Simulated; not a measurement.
Entries from a set of simulations; values are calculated unless marked as measured.

(GaN)1(SiC)3 [0001] superlattice, started as wurtzite: phonons and vibrational spectra. It takes space group P3m1 (No. 156, trigonal). The conventional cell has a = 3.107 Å, b = 3.107 Å, c = 10.245 Å, α = 90.00°, β = 90.00°, γ = 120.00°. C has 4 Si at 1.85 to 1.92 Å nearest. C has 4 Si at 1.86 to 1.92 Å nearest. Nearest to C lie 1 Si at 1.84 Å and 3 Ga at 1.88 Å. Nearest to Ga lie 3 C at 1.88 Å and 1 N at 2.22 Å. Nearest to N lie 3 Si at 1.88 Å and 1 Ga at 2.22 Å. Nearest to Si lie 1 C at 1.85 Å and 3 N at 1.88 Å. Farther neighbours and most contacts between anions are not listed. The calculation used DFT PBEsol, scalar-relativistic, plane waves, PAW, with cutoff 420 eV, 15×15×4 k-mesh, Methfessel-Paxton occupations, smearing width 0.2 eV in one of its runs. The space group after relaxation (within 0.01 Å) is P3m1. The volume per atom is 10.7 Å³. The electronic character is no gap on this mesh. The highest optical mode at the zone centre (no LO-TO term) is 909 cm⁻¹. The lowest optical zone-centre mode is 117 cm⁻¹. The imaginary modes at Γ (the only wavevector solved) are none. It took 4 runs, 2.2 min in all on 8 threads of Intel Xeon Platinum 8488C (Sapphire Rapids), shared host (the runs of this entry). The structure is stable against zone-centre distortions, since no mode there is imaginary; other wavevectors were not solved, so zone-boundary instabilities are untested. The optical modes at Γ span 117 to 909 cm⁻¹. The structure was built from a prototype and need not be the compound's stable phase. With no gap, or one that is small against the smearing, the frequencies hang on the k mesh and the smearing, most of all near Kohn anomalies. The starting cell was built on a prototype and not taken from a measurement, so the phase need not exist. These are harmonic frequencies at zero temperature: anharmonic shifts, linewidths and thermal expansion are left out.

[Hosts, paths, dates, database ids (printed as entryN), source tags and the programs' standing remarks are cut or masked in the printed files.]
